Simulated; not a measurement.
# I(V) of Tc(0001) / 4.5 Å / 1 layer Pd(111) / 4.5 Å / Tc(0001), part 2 of 2

Wanted: I(V), the biased transmission and the potential profile of Tc(0001) / 4.5 Å / 1 layer Pd(111) / 4.5 Å / Tc(0001).

unnamed code; plane-wave DFT, PBE, PAW files; density and current solved under bias between two reservoirs (Landauer), atoms on ideal sites; PAW set dft+soft_1.

So far. Step 2 (With a voltage probe of 50 meV): The biased cycles converged, and the potential of a lead differs from one period to the next by at most 63 meV, more than the few hundredths of an eV wanted.

**3. Coherent transport alone**

The probe is taken away, which leaves coherent transport: elastic scattering and the film's resonances stay, the loss of phase and energy in the film goes, and states bound in the film are filled by rule, by the side they lie on.

File input.yaml:

```yaml
crystal:
  lattice:
    - [2.74, 0.0, 0.0]
    - [-1.37, 2.3729096064, 0.0]
    - [0.0, 0.0, 71.378]
  atoms:
    - { symbol: Tc, position: [0.3333333333, 0.6666666667, 0.0980694332] }
    - { symbol: Tc, position: [0.6666666667, 0.3333333333, 0.1288772451] }
    - { symbol: Tc, position: [0.3333333333, 0.6666666667, 0.159685057] }
    - { symbol: Tc, position: [0.6666666667, 0.3333333333, 0.190492869] }
    - { symbol: Tc, position: [0.3333333333, 0.6666666667, 0.2213006809] }
    - { symbol: Tc, position: [0.6666666667, 0.3333333333, 0.2521084928] }
    - { symbol: Tc, position: [0.3333333333, 0.6666666667, 0.2829163047] }
    - { symbol: Tc, position: [0.6666666667, 0.3333333333, 0.3137241167] }
    - { symbol: Tc, position: [0.3333333333, 0.6666666667, 0.3445319286] }
    - { symbol: Tc, position: [0.6666666667, 0.3333333333, 0.3753397405] }
    - { symbol: Tc, position: [0.3333333333, 0.6666666667, 0.4061475525] }
    - { symbol: Tc, position: [0.6666666667, 0.3333333333, 0.4369553644] }
    - { symbol: Pd, position: [0.0, 0.0, 0.5] }
    - { symbol: Tc, position: [0.6666666667, 0.3333333333, 0.5630446356] }
    - { symbol: Tc, position: [0.3333333333, 0.6666666667, 0.5938524475] }
    - { symbol: Tc, position: [0.6666666667, 0.3333333333, 0.6246602595] }
    - { symbol: Tc, position: [0.3333333333, 0.6666666667, 0.6554680714] }
    - { symbol: Tc, position: [0.6666666667, 0.3333333333, 0.6862758833] }
    - { symbol: Tc, position: [0.3333333333, 0.6666666667, 0.7170836953] }
    - { symbol: Tc, position: [0.6666666667, 0.3333333333, 0.7478915072] }
    - { symbol: Tc, position: [0.3333333333, 0.6666666667, 0.7786993191] }
    - { symbol: Tc, position: [0.6666666667, 0.3333333333, 0.809507131] }
    - { symbol: Tc, position: [0.3333333333, 0.6666666667, 0.840314943] }
    - { symbol: Tc, position: [0.6666666667, 0.3333333333, 0.8711227549] }
    - { symbol: Tc, position: [0.3333333333, 0.6666666667, 0.9019305668] }
kpoints:
  mp_grid: { grid: [8, 8, 1] }
hamiltonian:
  xc: pbe
  pseudopotentials: { kind: paw, paw: { Pd: "soft_1/Pd.paw" } }
scf:
  occupations: { method: fermi_dirac, width: 0.1 }
  max_iter: 80
output:
  current_voltage:
    leads: [[5, 7], [18, 20]]
    bias: [0.5]
    kmesh: [16, 16]
    de: 0.036
    electrode_ends: [11, 13]
  write_potential: true
  write_density: true
  volumetric_format: npy
```

The run is started by

```
> dft run input.yaml --threads 4 --pin off --max-ram 15360MiB --backend cpu --events-out ev --progress --plain --runs-dir out
```

Numbers of over 12 decimals in the logs are rounded to 6 here.

The program printed:

```text
[...]
Crystal: 25 atoms, lattice volume = 464.084 Å³
Basis set: ecut = 500 eV, 11421 PW (Γ)
Bands: 227, of which v1, the nominal top of the filled ones, is band 189 counted from 1 (188 counted from 0)
Symmetry: 12 space group operations
[...]
k-points: 10 of 64 (time reversal used)
[...]
SCF iter   1: F=—  HF=-136572.960694 eV  |F-HF|=—  |Δ(HF+E_count)|=         —  Δρ=2.12e-1  dr2=1.00e4  ethr=3.10e-3  ⟨swp⟩=6.6  Hψ=9404  notcnv=0  defer=1
[...]
SCF iter  14: F=-136521.456185 eV  HF=-136521.456185 eV  |F-HF|=2.10e-8  |Δ(HF+E_count)|=   8.29e-9  Δρ=8.51e-7  dr2=2.29e-8  ethr=2.65e-11  ⟨swp⟩=27.0  Hψ=14636  notcnv=0
SCF 1 converged in 14 iterations: F = -136521.456185 eV  dr2 = 2.29e-8
[...]
bias +0 V, iteration  1: dr2 2.48e-1 eV, mean Fermi level 16.1457 eV
bias +0 V, iteration  2: dr2 3.04e-3 eV, mean Fermi level 16.1472 eV
bias +0 V, iteration  3: dr2 6.59e-5 eV, mean Fermi level 16.1475 eV
bias +0 V, iteration  4: dr2 1.14e-5 eV, mean Fermi level 16.1475 eV
bias +0 V, iteration  5: dr2 2.08e-6 eV, mean Fermi level 16.1476 eV
bias +0 V, iteration  6: dr2 5.98e-8 eV, mean Fermi level 16.1476 eV
bias +0.5 V, iteration  1: dr2 9.69e2 eV, mean Fermi level 16.1604 eV
bias +0.5 V, iteration  2: dr2 1.00e1 eV, mean Fermi level 16.1496 eV
bias +0.5 V, iteration  3: dr2 3.68e-1 eV, mean Fermi level 16.1521 eV
bias +0.5 V, iteration  4: dr2 8.06e-3 eV, mean Fermi level 16.1542 eV
bias +0.5 V, iteration  5: dr2 1.25e-3 eV, mean Fermi level 16.1542 eV
bias +0.5 V, iteration  6: dr2 5.13e-5 eV, mean Fermi level 16.1544 eV
bias +0.5 V, iteration  7: dr2 9.01e-6 eV, mean Fermi level 16.1544 eV
bias +0.5 V, iteration  8: dr2 2.02e-6 eV, mean Fermi level 16.1544 eV
bias +0.5 V, iteration  9: dr2 1.68e-8 eV, mean Fermi level 16.1544 eV
transmission: 147 of 1470 steps passed
transmission: 294 of 1470 steps passed
[...]
transmission: 1470 of 1470 steps passed
[...]
SCF converged after 14 iterations
Free energy (F): -136521.456185 eV
[...]
Internal energy: -136520.607799 eV  (E = F + TS)
E sigma→0 (E₀):  -136521.031992 eV
Entropy (-TS):   -0.848385 eV (-33.935 meV/atom)
Fermi energy:    16.140852 eV
[...]
--- Band table (eV; the first three rows and the last of 10) ---
  k-point 0: bands = [... 185 lower, 15.1396, 15.1396, 15.1396, 15.2460, 15.2460, 15.2460, 15.2460, 15.4783, ... 34 higher]
  k-point 1: bands = [... 185 lower, 15.2885, 15.3220, 15.3280, 15.3287, 15.4241, 15.4241, 15.4631, 15.4896, ... 34 higher]
  k-point 2: bands = [... 185 lower, 15.6042, 15.6113, 15.6996, 15.6997, 15.9063, 15.9381, 15.9381, 16.1755, ... 34 higher]
  k-point 9: bands = [... 185 lower, 16.0003, 16.0003, 16.1004, 16.1004, 16.2758, 16.2759, 16.5999, 16.6001, ... 34 higher]
--- Current–voltage curve ---
[...]
electrodes : end at 31.19 and 40.19 Å
  density    : 375 bands, filled at a thermal energy of 1.000e-1 eV; current at 300 K
[...]
At 0 V the conductance is 4.4777e-6 S, 6.8869e13 S/m².
  At 0.5 V, more electrons lie in bound states, which couple to no lead and are filled by their side, than have moved since 0 V: before a thin film that holds them the field can be low. See output.current_voltage.electrode_ends.
```

Wall time 18 min (4 threads of Arm Neoverse V1, shared host); peak memory 5.3 GiB.

Numbers from this step:

```
conductance at 0 V                        : 6.89e13 S/m²
conductance at 0 V per cell               : 0.05779 G₀
current at 0.5 V                          : 1.75e-6 A
voltage drop at 0.5 V                     : 0.4713 V
I/V at the lowest positive bias, per cell : 0.04508 G₀
```

Cell area 6.502 Å². Current through one cell, I against bias:

```tsv
bias (V)	current through one cell, I (μA)
0.000	0
0.500	1.75
```

Curves for up to five of the biases; the window between the two Fermi levels is ±V/2. The transmission per spin, zone mean by energy, zero at the mean Fermi level; read off at these points:

```tsv
energy (eV)	0 V	0.5 V
-0.540	-	0.0576
-0.504	-	0.0330
-0.468	-	0.0513
-0.432	-	0.0977
-0.396	-	0.0599
-0.360	-	0.104
-0.324	-	0.0841
-0.288	0.113	0.0626
-0.252	0.0635	0.0393
-0.216	0.0767	0.0350
-0.180	0.0743	0.0428
-0.144	0.0937	0.0541
-0.108	0.0881	0.0498
-0.072	0.0510	0.0552
-0.036	0.0517	0.0225
0.000	0.0937	0.0220
0.036	0.0566	0.0795
0.072	0.0772	0.0590
0.108	0.117	0.0599
0.144	0.0978	0.0485
0.180	0.110	0.0432
0.216	0.113	0.0402
0.252	0.0847	0.0437
0.288	0.0884	0.0601
0.324	-	0.0498
0.360	-	0.0325
0.396	-	0.0280
0.432	-	0.0248
0.468	-	0.0269
0.504	-	0.0327
0.540	-	0.0386
```

The open channels of the leads at 0 V, zone mean by energy, zero at the Fermi level:

```tsv
energy (eV)	channels left	channels right
-0.288	1.52	1.52
-0.252	1.56	1.56
-0.216	1.61	1.61
-0.180	1.52	1.52
-0.144	1.56	1.56
-0.108	1.52	1.52
-0.072	1.38	1.38
-0.036	1.38	1.38
0.000	1.55	1.55
0.036	1.59	1.59
0.072	1.45	1.45
0.108	1.55	1.55
0.144	1.52	1.52
0.180	1.41	1.41
0.216	1.41	1.41
0.252	1.41	1.41
0.288	1.45	1.45
```

Hartree potential energy less that at 0 V, planar mean, 0.5 V against z:

```tsv
z (Å)	Hartree potential energy less that at 0 V, planar mean, 0.5 V (eV)
2	0.105
4	0.201
6	0.259
8	0.257
10	0.257
12	0.257
14	0.255
16	0.255
18	0.251
20	0.247
22	0.246
24	0.237
26	0.237
28	0.226
30	0.222
32	0.204
34	-0.0523
36	-0.0628
38	-0.121
40	-0.202
42	-0.214
44	-0.222
46	-0.225
48	-0.229
50	-0.233
52	-0.234
54	-0.238
56	-0.241
58	-0.242
60	-0.243
62	-0.243
64	-0.243
66	-0.238
68	-0.158
70	-0.0604
```

The conductance at 0 V is 6.9e13 S/m², 7.0 % under the 7.4e13 S/m² of the last finished run.

**4. Outcome**

```yaml
conductance_at_0_v_with_the_probe: 7.4e13 S/m²
current_density_at_0p5_v_with_the_probe: 3.47e13 A/m²
voltage_drop_at_0p5_v_with_the_probe: 0.470 V
```

In words: With the voltage probe the junction passes 3.5e13 A/m² at 0.5 V and has a conductance of 7.4e13 S/m² at 0 V. With 0.062 G0 per surface cell the junction lies between tunnelling and contact. 93.9 % of the bias falls between the cuts in the two leads at 0.5 V, the rest at the reservoirs. The leads' potential fails to repeat by up to 63 meV, more than the few hundredths of an eV wanted. On every other k-point the current with the probe differs by up to 22 % (at 0.5 V), so the mesh isn't converged. On every other k-point the current without the probe differs by up to 9.7 % (at 0.5 V), a sign, though no proof, that the mesh serves. With the voltage probe the current at 0.5 V is 1.29 times that of coherent transport alone; a probe lets electrons enter the film and leave at another wavevector and energy, and it also changes the film's filling under bias. Pd(111) is compressed by 0.38 % in plane to fit Tc(0001).

[Logs are printed without paths, hosts, clocks, repeated set-up lines and the standing remarks that a program may print on its own settings, such as how far it seeks lower states.]

[Hosts, paths, dates, database ids (printed as entryN), source tags and the programs' standing remarks are cut or masked in the printed files.]
